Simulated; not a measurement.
Consider PtSSe/PtSSe (1T bilayer).

The cell holds 6 atoms: 2 Pt, 2 S and 2 Se. Its edges and angles: a = 3.588 Å, b = 3.588 Å, c = 40.000 Å, α = 90.0°, β = 90.0°, γ = 120.0°. Regions: layer 1 (PtSSe), 3 atoms (1 Pt, 1 S and 1 Se); layer 2 (PtSSe), 3 atoms (1 Pt, 1 S and 1 Se). Vacuum lies along c.

```xyz
6
Lattice="3.5882 0.0000 0.0000 -1.7941 3.1074 0.0000 0.0000 0.0000 40.0000" Properties=species:S:1:pos:R:3
Pt    0.0000    0.0000   17.1462
S     0.0000    2.0716   18.3446
Se    1.7941    1.0358   15.8060
Pt    1.7941    1.0358   22.8538
S     0.0000    2.0716   21.6554
Se    0.0000    0.0000   24.1940
```

The structure was relaxed with PBEsol-D3(BJ). At the settings of the band run the largest force is still 0.08 eV/Å. The runs that relaxed it are not among those shown. Spin-orbit coupling is left out unless a run names it.

Gaps computed with an electronic-structure code without a self-energy: PBEsol 0.79 eV.

Estimate the G0W0@PBEsol gap with 6×6×1 mesh, 657 empty bands, screening to 75 eV, PAW set soft_1 files.

About 1.70 eV: on its mesh the run moves the gap from 0.99 eV by +0.71 eV. Bands and cutoff are finite, so the gap is not at the basis limit. The miss can reach some tenths of an eV and take either sign; the mesh is an error of its own. The mesh in the plane is coarse for a sheet; gap and any exciton binding can still move on denser ones. The runs have no spin polarisation. For a closed low-spin shell that is the natural state; where a d or f shell is open it is a constraint, and the gap is then not the crystal's own. With d states at the gap, one-shot GW leans hard on its start. The many-body steps are scalar-relativistic: spin-orbit coupling is not in them.

Wall times of the underlying runs (PBEsol, PtSeS, 6 atoms, k-mesh 6×6×1, cutoff 420 eV), all on 8 threads of Arm Neoverse V1, shared host:

| run | empty bands | screening cutoff | frequencies | wall time |
| --- | --- | --- | --- | --- |
| SCF and bands | – | – | – | 4.7 s |
| G0W0 | 657 | 75 eV | contour deformation | 5.1 min |

[Paths, hosts, dates, memory and timing lines, banners, echoed tables and standing remarks are left out of the program output.]

[Logs are printed without paths, hosts, clocks, repeated set-up lines and the standing remarks that a program may print on its own settings, such as how far it seeks lower states.]

[Runs of the session that timed out or met a known fault of the program may be left out.]

[Cells called generated may have been cut or substituted from an entry of the Crystallography Open Database or the Materials Project.]

[Hosts, paths, dates, database ids (printed as entryN), source tags and the programs' standing remarks are cut or masked in the printed files.]
